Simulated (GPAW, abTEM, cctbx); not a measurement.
## Sc2C: the scripts behind a bonding study

Short scripts, each with its output. The structure was built from the CdI2 structure type, with a starting volume within about 10 % of a database entry's, and then relaxed; it need not be the stable form.

**1. Build the all-electron density and subtract free atoms**

```text
cell
1.0
     3.326752650    0.000000000    0.000000000
    -1.663376330    2.881052310    0.000000000
     0.000000000    0.000000000    5.663343450
Sc C
2 1
Direct
0.333333330 0.666666670 0.215841290
0.666666670 0.333333330 0.784158710
0.000000000 0.000000000 0.000000000
```

```python
import numpy as np
from ase.io import read
from ase.units import Bohr
from gpaw import GPAW, PW, FermiDirac
from gpaw.calculator import GPAW as OldGPAW
from gpaw.mpi import serial_comm, world
from scipy.special import erfc
from scipy.spatial import cKDTree

atoms = read("cell.vasp")
atoms.calc = GPAW(mode=PW(550), xc="PBE", kpts={"size": (8, 8, 4), "gamma": True},
                 occupations=FermiDirac(0.1), maxiter=120, symmetry={"tolerance": 1e-5}, txt="scf.txt")
atoms.get_potential_energy()
rho = atoms.calc.get_all_electron_density(gridrefinement=2)
moments = atoms.get_magnetic_moments() if atoms.calc.get_number_of_spins() == 2 else np.zeros(len(atoms))
total = atoms.get_magnetic_moment() if moments.any() else 0.0
if world.rank == 0:
    free = OldGPAW(mode=PW(550), xc="PBE", txt=None, communicator=serial_comm)
    neutral = atoms.copy()
    neutral.set_initial_magnetic_moments(None)
    free.initialize(neutral)
    free.set_positions(neutral)
    drho = rho - free.get_all_electron_density(gridrefinement=2)
    # GPAW starts from confined atoms: exchange their smooth part for that of the datasets' free atoms
    h = np.stack(np.meshgrid(*[np.fft.fftfreq(n, 1 / n) for n in drho.shape], indexing="ij"), -1)
    gabs = np.linalg.norm(h @ atoms.cell.reciprocal(), axis=-1)
    tails = np.fft.fftn(free.get_pseudo_density(gridrefinement=2))
    g, form, v0 = np.linspace(0, gabs.max(), 1500), {}, 0
    for e in set(atoms.symbols):
        idx = atoms.symbols.search(e)
        d = free.setups[idx[0]].data
        r, w = d.rgd.r_g * Bohr, d.rgd.r_g**2 * d.rgd.dr_g
        j0 = np.sinc(2 * g[:, None] * r)
        smooth = sum(f * p**2 for f, p in zip(d.f_j, d.phit_jg)) + np.sqrt(4 * np.pi) * d.nct_g
        full = sum(f * p**2 for f, p in zip(d.f_j, d.phi_jg)) + np.sqrt(4 * np.pi) * d.nc_g
        phase = sum(np.exp(-2j * np.pi * h @ s) for s in atoms.get_scaled_positions()[idx])
        tails -= np.interp(gabs, g, j0 @ (smooth * w)) * phase * drho.size / atoms.get_volume()
        form[e] = j0 @ (full * w)
        v0 += 2 * np.pi / 3 * 14.3996 * (full * w * r**2).sum() * len(idx)  # V A^3
    tails *= 0.5 * erfc((gabs - 1.8) / 0.25)  # the tails differ at long wavelengths alone
    drho += np.fft.ifftn(tails).real  # crystal minus superposed spherical free atoms
    np.save("drho.npy", drho)
    dv = atoms.get_volume() / drho.size
    print("grid", drho.shape, " electrons %.3f" % (rho.sum() * dv), " moved by bonding %.3f e" % (abs(drho).sum() * dv / 2))
    pts = np.indices(drho.shape).reshape(3, -1).T / drho.shape @ atoms.cell
    shifts = (np.indices((3, 3, 3)).reshape(3, -1).T - 1) @ atoms.cell
    images = (atoms.positions[None] + shifts[:, None]).reshape(-1, 3)
    dist, idx = cKDTree(images).query(pts, k=4)
    out = drho.ravel()[dist[:, 0] > 0.5]
    print("deformation density beyond 0.5 A of the nuclei: max %.3f, min %.3f e/A^3" % (out.max(), out.min()))
    tie = dist < dist[:, :1] + 1e-4
    q = -np.bincount((idx % len(atoms))[tie], (drho.ravel()[:, None] / tie.sum(1, keepdims=True) * tie)[tie], len(atoms)) * dv
    print("atom        x       y       z   Voronoi charge  moment")
    for a, s, c, m in zip(atoms, atoms.get_scaled_positions(), q, moments):
        print("%-2s%-3d %7.4f %7.4f %7.4f %10.3f %10.2f" % (a.symbol, a.index + 1, *s, c, m))
    np.savez("free.npz", g=g, **form)
    print("mean inner potential of superposed free atoms %.3f V" % (v0 / atoms.get_volume()))
    print("total magnetic moment %.3f muB" % total)
```

```console
$ OMP_NUM_THREADS=1 mpirun -n 4 gpaw python run.py > gpaw.log
```

```text
grid (36, 36, 64)  electrons 48.000  moved by bonding 0.796 e
deformation density beyond 0.5 A of the nuclei: max 0.203, min -0.105 e/A^3
atom        x       y       z   Voronoi charge  moment
Sc1    0.3333  0.6667  0.2158      0.309       0.00
Sc2    0.6667  0.3333  0.7842      0.309       0.00
C 3    0.0000  0.0000  0.0000     -0.618       0.00
mean inner potential of superposed free atoms 17.846 V
total magnetic moment 0.000 muB
```

Time: 11 s on 4 cores of Arm Neoverse V1 (shared host), peak memory 0.69 GiB.

**2. Fourier-transform the difference**

```python
from cctbx import adptbx, crystal, miller, xray
from cctbx.eltbx import tiny_pse
import numpy as np

cs = crystal.symmetry(unit_cell=(3.3268, 3.3268, 5.6633, 90, 90, 120), space_group_symbol='Hall: -P 3 2"')  # P-3m1
atoms = [  # label, site, U (iso, or U11 U22 U33 U12 U13 U23 in A^2), occupancy
    ("Sc1", (1/3, 2/3, 0.21584), 0.0000, 1),
    ("C1", (0, 0, 0), 0.0000, 1),
]
xs = xray.structure(crystal_symmetry=cs)
for label, site, u, occ in atoms:
    u = adptbx.u_cif_as_u_star(cs.unit_cell(), u) if isinstance(u, tuple) else u
    xs.add_scatterer(xray.scatterer(label, site=site, u=u, occupancy=occ))
xs.scattering_type_registry(table="wk1995")
drho = np.load("drho.npy")
T = np.array([[1, 0, 0], [0, 1, 0], [0, 0, 1]])  # conventional axes in terms of the primitive ones
dF = np.fft.ifftn(drho) * 54.28059  # electrons a conventional cell, indexed by primitive hkl
ms = miller.build_set(cs, anomalous_flag=False, d_min=0.9).sort("resolution")
iam = ms.structure_factors_from_scatterers(xs, algorithm="direct").f_calc()
p1 = xs.expand_to_p1()
z = np.array([tiny_pse.table(sc.scattering_type).atomic_number() for sc in p1.scatterers()])
x = np.array(p1.sites_frac())
free = np.load("free.npz")
print("static structure factors of the conventional cell: F in electrons, V (Mott-Bethe) in volts")
print("   h  k  l      d  |F| table  |F| free   |F| DFT   change   |V| free  |V| DFT  change %")
for h, d, table in list(zip(ms.indices(), ms.d_spacings().data(), iam.data()))[:16]:
    df = dF[tuple(np.rint(np.linalg.solve(T, h)).astype(int))]
    phase = np.exp(2j * np.pi * x @ h)
    f = sum(np.interp(1 / d, free["g"], free[sc.scattering_type]) * p for sc, p in zip(p1.scatterers(), phase))
    fz = (z * phase).sum()
    c = 14.3996 * d * d / (np.pi * cs.unit_cell().volume())
    v0, v1 = abs(fz - f) * c, abs(fz - f - df) * c
    print("%4d%3d%3d %7.4f %9.3f %9.3f %9.3f %8.3f %9.3f %8.3f %8s" % (h + (d, abs(table), abs(f), abs(f + df), abs(f + df) - abs(f), v0, v1, "%.1f" % (100 * (v1 / v0 - 1)) if v0 > 0.02 else "-")))
```

```console
$ python run.py
```

```text
static structure factors of the conventional cell: F in electrons, V (Mott-Bethe) in volts
   h  k  l      d  |F| table  |F| free   |F| DFT   change   |V| free  |V| DFT  change %
   0  0  1  5.6633    13.285    13.287    13.741    0.453     4.491    3.263    -27.3
   1  0  0  2.8811    11.976    11.951    11.517   -0.435     2.137    2.441     14.3
   0  0  2  2.8316    24.885    24.835    24.321   -0.513     4.980    5.327      7.0
   1  0  1  2.5679    25.498    25.435    25.140   -0.295     4.775    4.939      3.4
   1  0 -1  2.5679    26.247    26.203    26.454    0.251     6.049    5.909     -2.3
   1  0  2  2.0195     5.574     5.579     5.728    0.150     1.507    1.456     -3.4
   1  0 -2  2.0195    25.465    25.442    25.464    0.022     5.094    5.086     -0.2
   0  0  3  1.8878    13.206    13.182    13.124   -0.058     1.815    1.832      1.0
   1  1  0  1.6634    27.313    27.318    27.274   -0.045     4.832    4.842      0.2
   1  1  1  1.5960     7.553     7.562     7.456   -0.106     1.588    1.611      1.4
   1  0  3  1.5790    26.236    26.251    26.263    0.012     4.515    4.512     -0.1
   1  0 -3  1.5790     7.055     7.050     7.241    0.191     0.723    0.682     -5.6
   2  0  0  1.4405     9.122     9.125     9.186    0.061     1.029    1.019     -1.0
   1  1  2  1.4342    18.327    18.340    18.441    0.101     2.406    2.388     -0.7
   0  0  4  1.4158    16.767    16.791    16.851    0.061     2.820    2.809     -0.4
   2  0 -1  1.3961    18.959    18.976    19.058    0.082     2.474    2.461     -0.5
```

Time: 0.29 s on 1 core of Arm Neoverse V1 (shared host), peak memory 0.08 GiB.

**3. Propagate a plane wave with and without the bonding term**

```python
import abtem
import numpy as np
from ase.build import make_supercell
from ase.io import read

abtem.config.set({"dask.lazy": False, "fft": "fftw", "diagnostics.progress_bar": False})
M = [[0, 0, -1], [1, 2, 0], [1, 0, 0]]  # rows: x, y and beam direction in the primitive cell's axes
unit = make_supercell(read("cell.vasp"), M)
unit.set_cell(list(unit.cell.lengths()) + [90, 90, 90], scale_atoms=True)
unit.positions[:, 2] += 0.8317  # keeps atomic planes off the slice boundaries
unit.wrap()
slab = unit * (1, 1, 180)
print(slab.get_chemical_formula(), "| box %.2f x %.2f x %.2f A" % tuple(slab.cell.lengths()))

# change of the potential by bonding, from the DFT deformation density (Poisson's equation term by term)
drho = np.load("drho.npy")
prim = read("cell.vasp")
h = np.stack(np.meshgrid(*[np.fft.fftfreq(n, 1 / n) for n in drho.shape], indexing="ij"), -1).reshape(-1, 3).astype(int)
g2 = ((h @ prim.cell.reciprocal()) ** 2).sum(1)
keep = (g2 > 0) & (g2 < 2.5**2)
shape = (162, 165, 20)
vg = np.zeros(shape, complex)
hm = h[keep] @ np.array(M).T
move = np.exp(-2j * np.pi * hm[:, 2] * (0.8317 / unit.cell[2, 2] - 0.5 / shape[2]))  # the same shift, sampled at mid-points
vg[tuple(hm.T % np.array(shape)[:, None])] = -14.3996 / np.pi * (np.fft.fftn(drho).ravel() / drho.size)[keep] / g2[keep] * move
dV = np.fft.ifftn(vg).real * vg.size
dV = dV.reshape(162, 165, 2, 10).mean(3) * unit.cell[2, 2] / 2  # V A, projected in each slice
dV = np.tile(dV.transpose(2, 0, 1), (180, 1, 1))


def build(atoms):
    p = abtem.Potential(atoms, gpts=(162, 165), slice_thickness=[slab.cell[2, 2] / 360] * 360,
                        parametrization="lobato", projection="infinite", exit_planes=30).build()
    p.array[:] += BONDING * dV
    return p


def potentials():
    yield build(slab)  # atoms at rest


for label, BONDING in (("IAM", 0.0), ("DFT", 1.0)):
    print("=====", label)
    potential = build(slab)
    print("grid", potential.gpts, "slices", potential.num_slices)
    thickness = potential.exit_thicknesses
    wave = abtem.PlaneWave(energy=200000)
    dp = np.mean([wave.multislice(p).diffraction_patterns(max_angle="valid").array for p in potentials()], axis=0)
    hkl = [(0, 0, 0), (0, 0, 1), (0, 1, 0), (0, 0, 2), (0, 1, 1), (0, 1, -1), (0, 1, 2)]
    nx, ny = dp.shape[-2:]
    print("intensity of each beam, fraction of the incident wave")
    print("  t (A)" + "".join("%9s" % " ".join(map(str, h)) for h in hkl) + "  diffuse    total")
    grid = np.zeros((nx, ny), bool)
    grid[nx // 2 % 1::1, ny // 2 % 1::1] = True
    for t, a in list(zip(thickness, dp))[1:]:
        idx = [np.rint(np.array(M) @ np.linalg.solve([[1, 0, 0], [0, 1, 0], [0, 0, 1]], h)).astype(int) for h in hkl]
        print("%7.1f" % t + "".join("%9.5f" % a[nx // 2 + i[0] * 1, ny // 2 + i[1] * 1] for i in idx) + "%9.4f%9.4f" % (a[~grid].sum(), a.sum()))
```

```console
$ python run.py
```

```text
C360Sc720 | box 5.66 x 5.76 x 598.82 A
===== IAM
grid (162, 165) slices 360
intensity of each beam, fraction of the incident wave
  t (A)    0 0 0    0 0 1    0 1 0    0 0 2    0 1 1   0 1 -1    0 1 2  diffuse    total
   49.9  0.56962  0.01737  0.00524  0.01923  0.02543  0.02120  0.02017   0.0000   0.9978
   99.8  0.62548  0.03381  0.01688  0.02408  0.00787  0.02897  0.00577   0.0000   0.9941
  149.7  0.48991  0.08802  0.00916  0.00431  0.04416  0.00243  0.02782   0.0000   0.9935
  199.6  0.17557  0.11820  0.01956  0.01943  0.05296  0.03309  0.03440   0.0000   0.9905
  249.5  0.24746  0.11836  0.04263  0.04774  0.03206  0.03104  0.01553   0.0000   0.9891
  299.4  0.07602  0.15055  0.02627  0.01384  0.07316  0.00506  0.04697   0.0000   0.9874
  349.3  0.26106  0.13270  0.04238  0.03410  0.02708  0.02161  0.01865   0.0000   0.9860
  399.2  0.23352  0.11063  0.04775  0.04419  0.02733  0.00006  0.02308   0.0000   0.9841
  449.1  0.37581  0.10289  0.01957  0.00616  0.01914  0.01939  0.01251   0.0000   0.9804
  499.0  0.49670  0.05820  0.02408  0.01532  0.00415  0.00762  0.00596   0.0000   0.9798
  548.9  0.35888  0.03180  0.00741  0.01215  0.01129  0.05363  0.00525   0.0000   0.9755
  598.8  0.46021  0.01083  0.00206  0.00248  0.00841  0.05061  0.00684   0.0000   0.9727
===== DFT
grid (162, 165) slices 360
intensity of each beam, fraction of the incident wave
  t (A)    0 0 0    0 0 1    0 1 0    0 0 2    0 1 1   0 1 -1    0 1 2  diffuse    total
   49.9  0.58395  0.00894  0.00593  0.02150  0.02340  0.02261  0.01845   0.0000   0.9978
   99.8  0.68994  0.01403  0.01422  0.02119  0.00482  0.02890  0.00265   0.0000   0.9941
  149.7  0.60881  0.04777  0.00461  0.00051  0.03967  0.00375  0.02126   0.0000   0.9935
  199.6  0.27636  0.07350  0.01928  0.02634  0.03749  0.05100  0.01559   0.0000   0.9904
  249.5  0.36365  0.08936  0.02786  0.02504  0.03474  0.03405  0.00744   0.0000   0.9890
  299.4  0.11274  0.14228  0.01594  0.00274  0.07522  0.02683  0.02449   0.0000   0.9878
  349.3  0.09704  0.14928  0.04420  0.02932  0.02995  0.05248  0.00617   0.0000   0.9864
  399.2  0.05157  0.17014  0.04497  0.02565  0.05398  0.00824  0.01580   0.0000   0.9849
  449.1  0.03172  0.19345  0.03828  0.00990  0.02782  0.03146  0.01003   0.0000   0.9828
  499.0  0.06518  0.16914  0.06045  0.03886  0.01629  0.00620  0.00045   0.0000   0.9820
  548.9  0.03737  0.18294  0.03358  0.01944  0.01547  0.02484  0.00222   0.0000   0.9787
  598.8  0.11464  0.16945  0.03666  0.01944  0.00230  0.01820  0.00676   0.0000   0.9765
```

Time: 13 s.

**4. Rock the beam across one reflection**

```python
import abtem
import numpy as np
from ase.build import make_supercell
from ase.io import read

abtem.config.set({"dask.lazy": False, "fft": "fftw", "diagnostics.progress_bar": False})
M = [[0, 0, -1], [1, 2, 0], [1, 0, 0]]  # rows: x, y and beam direction in the primitive cell's axes
unit = make_supercell(read("cell.vasp"), M)
unit.set_cell(list(unit.cell.lengths()) + [90, 90, 90], scale_atoms=True)
unit.positions[:, 2] += 0.8317  # keeps atomic planes off the slice boundaries
unit.wrap()
slab = unit * (1, 1, 208)
print(slab.get_chemical_formula(), "| box %.2f x %.2f x %.2f A" % tuple(slab.cell.lengths()))

# change of the potential by bonding, from the DFT deformation density (Poisson's equation term by term)
drho = np.load("drho.npy")
prim = read("cell.vasp")
h = np.stack(np.meshgrid(*[np.fft.fftfreq(n, 1 / n) for n in drho.shape], indexing="ij"), -1).reshape(-1, 3).astype(int)
g2 = ((h @ prim.cell.reciprocal()) ** 2).sum(1)
keep = (g2 > 0) & (g2 < 2.5**2)
shape = (126, 129, 20)
vg = np.zeros(shape, complex)
hm = h[keep] @ np.array(M).T
move = np.exp(-2j * np.pi * hm[:, 2] * (0.8317 / unit.cell[2, 2] - 0.5 / shape[2]))  # the same shift, sampled at mid-points
vg[tuple(hm.T % np.array(shape)[:, None])] = -14.3996 / np.pi * (np.fft.fftn(drho).ravel() / drho.size)[keep] / g2[keep] * move
dV = np.fft.ifftn(vg).real * vg.size
dV = dV.reshape(126, 129, 2, 10).mean(3) * unit.cell[2, 2] / 2  # V A, projected in each slice
dV = np.tile(dV.transpose(2, 0, 1), (208, 1, 1))


def build(atoms):
    p = abtem.Potential(atoms, gpts=(126, 129), slice_thickness=[slab.cell[2, 2] / 416] * 416,
                        parametrization="lobato", projection="infinite", exit_planes=104).build()
    p.array[:] += BONDING * dV
    return p


def potentials():
    yield build(slab)  # atoms at rest


for label, BONDING in (("IAM", 0.0), ("DFT", 1.0)):
    print("=====", label)
    potential = build(slab)
    print("grid", potential.gpts, "slices", potential.num_slices)
    thickness = potential.exit_thicknesses
    h = np.array(M) @ np.linalg.solve(np.array([[1, 0, 0], [0, 1, 0], [0, 0, 1]]), [0, 0, 1])
    ix, iy = round(h[0]) * 1, round(h[1]) * 1
    gxy = h[:2] / unit.cell.lengths()[:2]
    along = gxy / np.hypot(*gxy)
    across = np.array([-along[1], along[0]])
    bragg = 500 * abtem.PlaneWave(energy=200000).wavelength * np.hypot(*gxy)
    print("Bragg angle %.3f mrad; beam tilted 46 mrad off the zone axis across the row" % bragg)
    print("dark-field intensity of 0 0 1 against tilt along the row, in Bragg angles")
    print("  t (A)" + "".join("%8.2f" % s for s in [0.2, 0.4, 0.6, 0.8, 1.0, 1.2, 1.4, 1.6, 1.8, 2.0, 2.2, 2.4, 2.6]))
    rows = []
    row = [(n * ix, n * iy) for n in range(-8, 9)]
    for s in [0.2, 0.4, 0.6, 0.8, 1.0, 1.2, 1.4, 1.6, 1.8, 2.0, 2.2, 2.4, 2.6]:
        tilt = -s * bragg * along + 46 * across
        dp = abtem.PlaneWave(energy=200000, tilt=tuple(tilt)).multislice(potential).diffraction_patterns(max_angle="valid").array
        rows.append(dp[:, dp.shape[1] // 2 + ix, dp.shape[2] // 2 + iy])
        if s == 1.0:
            cx, cy = dp.shape[1] // 2, dp.shape[2] // 2
            share = sum(dp[:, cx + i, cy + j] for i, j in row if abs(i) < cx and abs(j) < cy) / dp.sum(axis=(1, 2))
            total = dp.sum(axis=(1, 2))
    for t, a in list(zip(thickness, np.array(rows).T))[1:]:
        print("%7.1f" % t + "".join("%8.4f" % v for v in a))
    print("at the Bragg tilt, share in the row:", share[1:].round(3).tolist(), "total:", total[1:].round(3).tolist())
```

```console
$ python run.py
```

```text
C416Sc832 | box 5.66 x 5.76 x 691.96 A
===== IAM
grid (126, 129) slices 416
Bragg angle 2.214 mrad; beam tilted 46 mrad off the zone axis across the row
dark-field intensity of 0 0 1 against tilt along the row, in Bragg angles
  t (A)    0.20    0.40    0.60    0.80    1.00    1.20    1.40    1.60    1.80    2.00    2.20    2.40    2.60
  173.0  0.1491  0.1475  0.1455  0.1434  0.1414  0.1398  0.1387  0.1384  0.1388  0.1399  0.1415  0.1434  0.1454
  346.0  0.0449  0.0537  0.0544  0.0496  0.0452  0.0418  0.0382  0.0333  0.0297  0.0290  0.0306  0.0335  0.0382
  519.0  0.0708  0.0486  0.0364  0.0542  0.0680  0.0529  0.0397  0.0429  0.0462  0.0420  0.0342  0.0309  0.0257
  692.0  0.1850  0.1284  0.1334  0.1672  0.1718  0.1385  0.1470  0.1186  0.0459  0.0227  0.0202  0.0223  0.0655
at the Bragg tilt, share in the row: [0.8270000219345093, 0.8289999961853027, 0.8149999976158142, 0.7730000019073486] total: [0.9990000128746033, 0.996999979019165, 0.9950000047683716, 0.9929999709129333]
===== DFT
grid (126, 129) slices 416
Bragg angle 2.214 mrad; beam tilted 46 mrad off the zone axis across the row
dark-field intensity of 0 0 1 against tilt along the row, in Bragg angles
  t (A)    0.20    0.40    0.60    0.80    1.00    1.20    1.40    1.60    1.80    2.00    2.20    2.40    2.60
  173.0  0.0876  0.0862  0.0843  0.0823  0.0803  0.0786  0.0774  0.0767  0.0766  0.0771  0.0782  0.0795  0.0811
  346.0  0.0503  0.0619  0.0637  0.0584  0.0529  0.0483  0.0431  0.0361  0.0300  0.0266  0.0253  0.0248  0.0254
  519.0  0.0278  0.0130  0.0092  0.0246  0.0333  0.0202  0.0107  0.0145  0.0244  0.0299  0.0245  0.0180  0.0162
  692.0  0.1844  0.1264  0.1155  0.1379  0.1511  0.1155  0.1309  0.1120  0.0294  0.0031  0.0026  0.0148  0.0574
at the Bragg tilt, share in the row: [0.8199999928474426, 0.824999988079071, 0.8190000057220459, 0.7720000147819519] total: [0.9990000128746033, 0.996999979019165, 0.9950000047683716, 0.9929999709129333]
```

Time: 29 s.

[Outputs are excerpts: Python notices, other lines and further rows are left out; steps that failed or that the build refused (PBEsol, TPSS) are not shown.]

[Logs are printed without paths, hosts, clocks, repeated set-up lines and the standing remarks that a program may print on its own settings, such as how far it seeks lower states.]
